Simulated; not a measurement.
```
CaNiPd in the AlB2 type: electron–phonon coupling and resistivity
1.0
     4.09958    0.00000    0.00000
    -2.04979    3.55034    0.00000
     0.00000    0.00000    3.90750
Ca Pd Ni
1 1 1
Direct
  0.00000 0.00000 0.00000
  0.33333 0.66667 0.50000
  0.66667 0.33333 0.50000
# method: DFT PBEsol, scalar-relativistic, plane waves, PAW; PAW set soft_1
# program: unnamed code
# settings of one run: cutoff 420 eV, 9×9×8 k-mesh, Methfessel-Paxton occupations, smearing width 0.2 eV, 12×12×12 scattering mesh, 3×3×2 q-mesh, PAW set soft 1
# cost: 9 runs, 21 min in all on 4 threads of Intel Xeon Platinum 8488C (Sapphire Rapids), shared host (the runs of this entry)
# notes: The structure was built from a prototype and need not be the compound’s stable phase. This run has no spin polarisation, although Ni can carry a moment. The program’s warnings: phonon interpolation lacks quadrupole term. The resistivity is not converged: the component that moves most changes by 34 % between the two finest meshes at 300 K. The structure is a hand-built model. In the run quoted no mode is imaginary at the wavevectors of the 3×3×2 mesh; wavevectors off that mesh are interpolated. Only scattering by harmonic phonons counts; impurities, grain boundaries and thermal expansion are left out. [rest of the remark cut]
# run: PBEsol, q 3×3×2, k 9×9×8, scattering 12×12×12
# coupling constant λ: 0.0657
# log mean phonon energy ħω_log: 14.5 meV
# states at the Fermi level: 0.940 states/eV/spin/cell
# resistivity at 300 K: 25.1, 25.1, 11.6 μΩ cm (xx, yy, zz)
# Drude plasma energy: 1.47, 1.47, 2.06 eV (xx, yy, zz)
# resistivity times mean free path: 59.6, 59.6, 46.5 × 10⁻¹⁶ Ω m² (xx, yy, zz)
# Hall coefficient at 300 K: -283, -283, -130 (field along x, y, z) × 10⁻¹¹ m³/C
# change between its two finest scattering meshes: λ 25 %, resistivity at 300 K 34 %
# time of that run: 7.7 min
```

[Logs are printed without paths, hosts, clocks, repeated set-up lines and the standing remarks that a program may print on its own settings, such as how far it seeks lower states.]

[Hosts, paths, dates, database ids (printed as entryN), source tags and the programs' standing remarks are cut or masked in the printed files.]
